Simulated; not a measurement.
# Co(0001) / 2 layers graphene / Co(0001): current against voltage

How does Co(0001) / 2 layers graphene / Co(0001) conduct as the bias rises, and where does the voltage fall?

Program: an electronic-structure code. Level of theory: plane-wave DFT, PBE+D3(BJ), PAW files, collinear spin; relaxation of a short slab with its lowest layers held; PAW set soft_1, in the first sound run; inputs show where later runs differ. Results are calculated unless marked as measured.

This is a report of a sequence of runs, with most program output left out.

### Step 1. Starting point

The cell holds 12 atoms: 8 Co and 4 C. Cell: a = 2.505 Å, b = 2.505 Å, c = 34.818 Å, α = 90.0°, β = 90.0°, γ = 120.0°. It derives from C and Co. Vacuum lies along c.

### Step 2. Relaxation of a short slab

The distances at the junction aren't known in advance. A short slab of four layers a side finds them cheaply; its lowest layers are held. D3(BJ) dispersion is added in case the barrier binds weakly; it also acts between the metal's atoms, where it tends to overbind.

File input.yaml:

```yaml
crystal:
  lattice:
    - [2.5054, 0.0, 0.0]
    - [-1.2527, 2.1697400466, 0.0]
    - [0.0, 0.0, 34.8179]
  atoms:
    - { symbol: Co, position: [0.3333333333, 0.6666666667, 0.1723251546], spin: 2.0 }
    - { symbol: Co, position: [0.0, 0.0, 0.2310492591], spin: 2.0 }
    - { symbol: Co, position: [0.3333333333, 0.6666666667, 0.2897733637], spin: 2.0 }
    - { symbol: Co, position: [0.0, 0.0, 0.3484974683], spin: 2.0 }
    - { symbol: C, position: [0.0, 0.0, 0.4088112724] }
    - { symbol: C, position: [0.3333333333, 0.6666666667, 0.4088112724] }
    - { symbol: C, position: [0.0, 0.0, 0.5050261503] }
    - { symbol: C, position: [0.6666666667, 0.3333333333, 0.5050261503] }
    - { symbol: Co, position: [0.0, 0.0, 0.5653399544], spin: 2.0 }
    - { symbol: Co, position: [0.3333333333, 0.6666666667, 0.624064059], spin: 2.0 }
    - { symbol: Co, position: [0.0, 0.0, 0.6827881636], spin: 2.0 }
    - { symbol: Co, position: [0.3333333333, 0.6666666667, 0.7415122681], spin: 2.0 }
magnetization:
  spin_polarized: true
kpoints:
  mp_grid: { grid: [12, 12, 1] }
hamiltonian:
  xc: pbe
  dispersion: d3bj
  pseudopotentials: { kind: paw, paw: { folder: soft_1 } }
scf:
  occupations: { method: fermi_dirac, width: 0.1 }
relax:
  f_tol: 0.03
  max_steps: 80
  constraints: [{ sites: [0, 1] }]
output:
  write_potential: true
  write_density: true
  volumetric_format: npy
```

Command:

```console
$ dft run input.yaml --threads 4 --pin off --max-ram 15360MiB --backend cpu --events-out ev --progress --plain --runs-dir out
```

It took 3.5 min on 4 threads of Arm Neoverse V1, shared host; peak memory 1.1 GiB; 14 min of CPU time.

Relaxation path:

| step | energy less that of the first step (eV) | largest force component (eV/Å) |
| --- | --- | --- |
| 1 | 0.0000 | 0.6960 |
| 2 | -0.1038 | 0.3805 |
| 3 | -0.1422 | 0.0626 |
| 4 | -0.1464 | 0.0303 |
| 5 | -0.1480 | 0.0389 |
| 6 | -0.1487 | 0.0335 |
| 7 | -0.1489 | 0.0238 |

The run keeps the 6 symmetry operations that it works with, so distortions that break them were not tested.

The atoms that moved most (Å):

| atom | dx | dy | dz | length |
| --- | --- | --- | --- | --- |
| Co12 | 0.000 | 0.000 | -0.534 | 0.534 |
| Co11 | 0.000 | 0.000 | -0.428 | 0.428 |
| Co10 | 0.000 | 0.000 | -0.393 | 0.393 |
| Co9 | 0.000 | 0.000 | -0.277 | 0.277 |
| C7 | 0.000 | 0.000 | -0.274 | 0.274 |
| C8 | 0.000 | 0.000 | -0.254 | 0.254 |
| C6 | 0.000 | 0.000 | -0.184 | 0.184 |
| C5 | 0.000 | 0.000 | -0.163 | 0.163 |

The relaxed structure:

```cif
data_structure
_symmetry_space_group_name_H-M 'P 1'
_symmetry_Int_Tables_number 1
_cell_length_a 2.5054
_cell_length_b 2.5054
_cell_length_c 34.8179
_cell_angle_alpha 90.000
_cell_angle_beta 90.000
_cell_angle_gamma 120.000
_cell_volume 189.27
loop_
_atom_site_label
_atom_site_type_symbol
_atom_site_fract_x
_atom_site_fract_y
_atom_site_fract_z
_atom_site_occupancy
Co1 Co 0.33333 0.66667 0.17233 1
Co2 Co 0.00000 0.00000 0.23105 1
Co3 Co 0.33333 0.66667 0.28854 1
Co4 Co 0.00000 0.00000 0.34390 1
C5 C 0.00000 0.00000 0.40413 1
C6 C 0.33333 0.66667 0.40351 1
C7 C 0.00000 0.00000 0.49717 1
C8 C 0.66667 0.33333 0.49772 1
Co9 Co 0.00000 0.00000 0.55738 1
Co10 Co 0.33333 0.66667 0.61278 1
Co11 Co 0.00000 0.00000 0.67049 1
Co12 Co 0.33333 0.66667 0.72617 1
```

This step gave:

```yaml
free_energy: -42013.6505 eV
energy_at_zero_smearing: -42013.5229 eV
fermi_energy: 8.370 eV
magnetization: 12.91 μB
absolute_magnetization: 14.43 μB
```

The largest force component on a free atom ends at 0.024 eV/Å, under the tolerance of 0.03, after 7 steps.

### Step 3. The bias sweep

Bulk layers are now laid under and over the relaxed middle, so that the leads repeat exactly. The density is solved on a 9×9 mesh with one point along the slab's normal, since vacuum closes the cell; the transmission takes a finer 24×24 mesh, because tunnelling weighs small parts of the zone. The current is taken at 300 K, and the energy step of 0.036 eV resolves that Fermi function; the density is filled with the wider smearing of 0.1 eV, which the coarser mesh needs. The outer part of each lead acts as a reservoir.

This step: plane-wave DFT, PBE, PAW files, collinear spin; density and current solved under bias between two reservoirs (Landauer), middle relaxed in a short slab, bulk layers laid on; PAW set soft_1.

System of this step: Co(0001) / 2 layers graphene / Co(0001). The cell holds 29 atoms: 25 Co and 4 C. Cell: a = 2.505 Å, b = 2.505 Å, c = 68.184 Å, α = 90.0°, β = 90.0°, γ = 120.0°. It derives from C and Co. Regions: left lead, 13 atoms (13 Co); barrier, 4 atoms (4 C); right lead, 12 atoms (12 Co). Vacuum lies along c.

File input.yaml:

```yaml
crystal:
  lattice:
    - [2.5054, 0.0, 0.0]
    - [-1.2527, 2.1697400466, 0.0]
    - [0.0, 0.0, 68.1839693499]
  atoms:
    - { symbol: Co, position: [0.0, 0.0, 0.1026634276], spin: 2.0 }
    - { symbol: Co, position: [0.3333333333, 0.6666666667, 0.1326506815], spin: 2.0 }
    - { symbol: Co, position: [0.0, 0.0, 0.1626379354], spin: 2.0 }
    - { symbol: Co, position: [0.3333333333, 0.6666666667, 0.1926251893], spin: 2.0 }
    - { symbol: Co, position: [0.0, 0.0, 0.2226124431], spin: 2.0 }
    - { symbol: Co, position: [0.3333333333, 0.6666666667, 0.252599697], spin: 2.0 }
    - { symbol: Co, position: [0.0, 0.0, 0.2825869509], spin: 2.0 }
    - { symbol: Co, position: [0.3333333333, 0.6666666667, 0.3125742048], spin: 2.0 }
[... 17 atom lines left out ...]
    - { symbol: Co, position: [0.0, 0.0, 0.8073748107], spin: 2.0 }
    - { symbol: Co, position: [0.3333333333, 0.6666666667, 0.8373620646], spin: 2.0 }
    - { symbol: Co, position: [0.0, 0.0, 0.8673493185], spin: 2.0 }
    - { symbol: Co, position: [0.3333333333, 0.6666666667, 0.8973365724], spin: 2.0 }
magnetization:
  spin_polarized: true
kpoints:
  mp_grid: { grid: [9, 9, 1] }
hamiltonian:
  xc: pbe
  pseudopotentials: { kind: paw, paw: { folder: soft_1 } }
scf:
  occupations: { method: fermi_dirac, width: 0.1 }
  max_iter: 80
output:
  current_voltage:
    leads: [[4, 6], [23, 25]]
    bias: [0.25, 0.5, 1.0]
    kmesh: [24, 24]
    de: 0.036
    electrode_ends: [12, 17]
  write_potential: true
  write_density: true
  volumetric_format: npy
  elf: true
```

Run time: 41 min. Hardware: 4 threads; peak memory 4.8 GiB.

This step gave:

```
free energy                               : -129155.0206 eV
energy at zero smearing                   : -129154.6120 eV
Fermi energy                              : 13.64 eV
magnetization                             : 39.44 μB
absolute magnetization                    : 43.98 μB
conductance at 0 V                        : 1.69e13 S/m²
conductance at 0 V per cell               : 0.01186 G₀
current at 0.25 V                         : 2.12e-7 A
voltage drop at 0.25 V                    : 0.2480 V
current at 0.5 V                          : 4.00e-7 A
voltage drop at 0.5 V                     : 0.4965 V
current at 1 V                            : 7.92e-7 A
voltage drop at 1 V                       : 0.9930 V
cell area                                 : 5.436 Å²
I/V at the lowest positive bias, per cell : 0.01094 G₀
```

Cell area 5.436 Å². Current through one cell against bias:

| bias (V) | I (μA) | current ampere up (μA) | current_ampere down (μA) |
| --- | --- | --- | --- |
| 0.000 | 0 | 0 | 0 |
| 0.250 | 0.212 | 0.146 | 0.0657 |
| 0.500 | 0.400 | 0.278 | 0.122 |
| 1.000 | 0.792 | 0.580 | 0.212 |

Curves for up to five of the biases; the window between the two Fermi levels is ±V/2. The transmission per spin, zone mean, spin up by energy, zero at the mean Fermi level; read off at these points:

| energy (eV) | 0 V | 0.25 V | 0.5 V | 1 V |
| --- | --- | --- | --- | --- |
| -0.792 | - | - | - | 0.01000 |
| -0.684 | - | - | - | 0.0116 |
| -0.576 | - | - | - | 0.0129 |
| -0.468 | - | - | 0.0126 | 0.0138 |
| -0.324 | - | 0.0132 | 0.0139 | 0.0158 |
| -0.216 | 0.0150 | 0.0157 | 0.0131 | 0.0161 |
| -0.180 | 0.0167 | 0.0148 | 0.0132 | 0.0165 |
| -0.108 | 0.0160 | 0.0147 | 0.0152 | 0.0203 |
| 0.000 | 0.0153 | 0.0154 | 0.0143 | 0.0124 |
| 0.108 | 0.0150 | 0.0149 | 0.0147 | 0.0132 |
| 0.216 | 0.0147 | 0.0147 | 0.0145 | 0.0135 |
| 0.324 | - | 0.0140 | 0.0143 | 0.0149 |
| 0.468 | - | - | 0.0140 | 0.0137 |
| 0.576 | - | - | - | 0.0135 |
| 0.684 | - | - | - | 0.0132 |
| 0.792 | - | - | - | 0.0153 |

Curves for up to five of the biases; the window between the two Fermi levels is ±V/2. The transmission per spin, zone mean, spin down by energy, zero at the mean Fermi level; read off at these points:

| energy (eV) | 0 V | 0.25 V | 0.5 V | 1 V |
| --- | --- | --- | --- | --- |
| -0.792 | - | - | - | 0.00213 |
| -0.684 | - | - | - | 0.00202 |
| -0.576 | - | - | - | 0.00202 |
| -0.468 | - | - | 0.00546 | 0.00300 |
| -0.324 | - | 0.00866 | 0.00741 | 0.00562 |
| -0.252 | 0.0127 | 0.00745 | 0.00802 | 0.00440 |
| -0.216 | 0.0118 | 0.00677 | 0.00544 | 0.00639 |
| -0.108 | 0.00838 | 0.00692 | 0.00600 | 0.00612 |
| -0.072 | 0.0107 | 0.00736 | 0.00514 | 0.00679 |
| 0.000 | 0.00674 | 0.00836 | 0.00619 | 0.00370 |
| 0.108 | 0.00940 | 0.00522 | 0.00569 | 0.00299 |
| 0.144 | 0.0115 | 0.00552 | 0.00594 | 0.00224 |
| 0.216 | 0.00846 | 0.00653 | 0.00626 | 0.00278 |
| 0.324 | - | 0.00783 | 0.00761 | 0.00577 |
| 0.468 | - | - | 0.00777 | 0.00860 |
| 0.576 | - | - | - | 0.0130 |
| 0.684 | - | - | - | 0.0253 |
| 0.792 | - | - | - | 0.0199 |

The open channels of the leads at 0 V, zone mean by energy, zero at the Fermi level:

| energy (eV) | channels left up | channels_left down | channels right up | channels_right down |
| --- | --- | --- | --- | --- |
| -0.288 | 0.533 | 1.23 | 0.533 | 1.23 |
| -0.252 | 0.531 | 1.26 | 0.531 | 1.26 |
| -0.216 | 0.531 | 1.29 | 0.531 | 1.29 |
| -0.180 | 0.594 | 1.24 | 0.573 | 1.26 |
| -0.144 | 0.562 | 1.27 | 0.562 | 1.29 |
| -0.108 | 0.583 | 1.28 | 0.583 | 1.28 |
| -0.072 | 0.583 | 1.24 | 0.583 | 1.23 |
| -0.036 | 0.583 | 1.32 | 0.583 | 1.30 |
| 0.000 | 0.583 | 1.28 | 0.583 | 1.28 |
| 0.036 | 0.583 | 1.32 | 0.583 | 1.32 |
| 0.072 | 0.573 | 1.28 | 0.573 | 1.28 |
| 0.108 | 0.573 | 1.31 | 0.573 | 1.31 |
| 0.144 | 0.562 | 1.31 | 0.562 | 1.31 |
| 0.180 | 0.542 | 1.26 | 0.542 | 1.26 |
| 0.216 | 0.562 | 1.22 | 0.562 | 1.22 |
| 0.252 | 0.604 | 1.24 | 0.604 | 1.24 |
| 0.288 | 0.604 | 1.20 | 0.604 | 1.20 |

The Hartree potential energy less that at 0 V, planar mean by z:

| z (Å) | 0.25 V (eV) | 0.5 V (eV) | 1 V (eV) |
| --- | --- | --- | --- |
| 0 | -0.0029 | -0.0057 | -0.0171 |
| 2 | 0.0443 | 0.0888 | 0.174 |
| 4 | 0.0910 | 0.182 | 0.363 |
| 6 | 0.122 | 0.244 | 0.488 |
| 8 | 0.122 | 0.243 | 0.485 |
| 10 | 0.122 | 0.243 | 0.485 |
| 12 | 0.122 | 0.243 | 0.485 |
| 14 | 0.121 | 0.243 | 0.484 |
| 16 | 0.121 | 0.242 | 0.483 |
| 18 | 0.121 | 0.241 | 0.482 |
| 20 | 0.121 | 0.242 | 0.482 |
| 22 | 0.121 | 0.241 | 0.482 |
| 24 | 0.121 | 0.241 | 0.482 |
| 26 | 0.121 | 0.241 | 0.481 |
| 28 | 0.120 | 0.240 | 0.480 |
| 30 | 0.118 | 0.236 | 0.472 |
| 32 | 0.114 | 0.230 | 0.461 |
| 34 | 0.0804 | 0.169 | 0.350 |
| 36 | -0.0903 | -0.186 | -0.347 |
| 38 | -0.120 | -0.242 | -0.475 |
| 40 | -0.126 | -0.253 | -0.504 |
| 42 | -0.127 | -0.254 | -0.509 |
| 44 | -0.127 | -0.255 | -0.510 |
| 46 | -0.127 | -0.255 | -0.511 |
| 48 | -0.127 | -0.254 | -0.509 |
| 50 | -0.127 | -0.254 | -0.509 |
| 52 | -0.127 | -0.255 | -0.511 |
| 54 | -0.128 | -0.256 | -0.513 |
| 56 | -0.129 | -0.257 | -0.515 |
| 58 | -0.129 | -0.257 | -0.514 |
| 60 | -0.129 | -0.257 | -0.513 |
| 62 | -0.129 | -0.259 | -0.520 |
| 64 | -0.101 | -0.201 | -0.413 |
| 66 | -0.0542 | -0.109 | -0.226 |
| 68 | -0.00719 | -0.0145 | -0.0347 |

Spin density in the ca plane at fractional y = 1.000, with atoms of Co and C within 0.2 Å of it.

Ten even steps from '0' (-0.1 e/Å³) to '9' (4.8 e/Å³), each cell a mean:
```
00000002630000000025200000000000000000154000
00000000100000000001000000000000000000011000
00000000000000000000000000000000000000000000
00000000000000000000000000000000000000000000
00000000000000000000000000000000000000000000
00000000000000000000000000000000000000000000
00000001320000000013100000000000000000032000
00000003950000000049300000000000000000187100
```
Columns run along c (16.0 Å, from fractional 0.36 to 0.59 of the cell), rows up along a (2.5 Å). Atoms in or near the plane, at fractional coordinates: Co at (0.40, 0.00), Co at (0.46, 0.00), C at (0.49, 0.00), C at (0.54, 0.00), Co at (0.57, 0.00).

Valence density in the ca plane at fractional y = 1.000, with atoms of Co and C within 0.2 Å of it. It is the smooth field of the valence electrons, not physical close to the nuclei.

Values in e/Å³, 5 rows by 16 columns, each cell a mean:
```
 0  0  4 10  0  0  5  9  1  1  0  0  2  1 13  1
 0  1  1  1  0  1  1  1  1  1  0  0  1  0  1  0
 1  1  0  0  1  1  0  0  0  1  0  0  1  0  0  0
 0  0  1  2  0  0  1  2  1  1  0  0  1  0  3  0
 0  0  7 18  0  0  9 16  1  1  0  0  2  1 23  1
```
Columns run along c (16.0 Å, from fractional 0.36 to 0.59 of the cell), rows up along a (2.5 Å). Atoms in or near the plane, at fractional coordinates: Co at (0.40, 0.00), Co at (0.46, 0.00), C at (0.49, 0.00), C at (0.54, 0.00), Co at (0.57, 0.00).

Electrostatic potential energy in the ca plane at fractional y = 1.000, with atoms of Co and C within 0.2 Å of it. With pseudopotentials it is smooth inside the atoms' cores, unlike the true potential.

Ten even steps from '0' (-35 eV) to '9' (16 eV), each cell a mean:
```
99999950003899998400048500389999500386100279
99889973126998889621268743699999843688411589
98658997678986579876789877899999977899866898
97447999999974369998999877899999977899999998
97547998889985479988899877899999977899888998
98778985347987789742479865799999865798633689
99999961004899999510158610489999610487200389
99999940102899998301038400189999400276010179
```
Columns run along c (16.0 Å, from fractional 0.36 to 0.59 of the cell; values clipped at the 3rd and 97th percentile), rows up along a (2.5 Å). Atoms in or near the plane, at fractional coordinates: Co at (0.40, 0.00), Co at (0.46, 0.00), C at (0.49, 0.00), C at (0.54, 0.00), Co at (0.57, 0.00).

The biased cycles converged, and the potential of a lead differs from one period to the next by at most 22 meV, within some hundredths of an eV as wanted.

By hand: at 1 V the transmission averages 0.0103 per spin between −V/2 and V/2, so I ≈ G0 T V = 7.748×10⁻⁵ S × 0.0103 × 1 V = 8.0e-7 A, against 7.9e-7 A from the program's sum.

### Step 4. Slope of the curve

This step: plane-wave DFT, PBE, PAW files, collinear spin; density and current solved under bias between two reservoirs (Landauer), differences of the sweep; PAW set soft_1.

The dI/dV by differences by bias:

| bias (V) | dI/dV by differences (G0 a cell) |
| --- | --- |
| 0.125 | 0.0109 |
| 0.375 | 0.00969 |
| 0.750 | 0.0101 |

(Part 1 of 2 ends here.)

[Logs are printed without paths, hosts, clocks, repeated set-up lines and the standing remarks that a program may print on its own settings, such as how far it seeks lower states.]

[Hosts, paths, dates, database ids (printed as entryN), source tags and the programs' standing remarks are cut or masked in the printed files.]
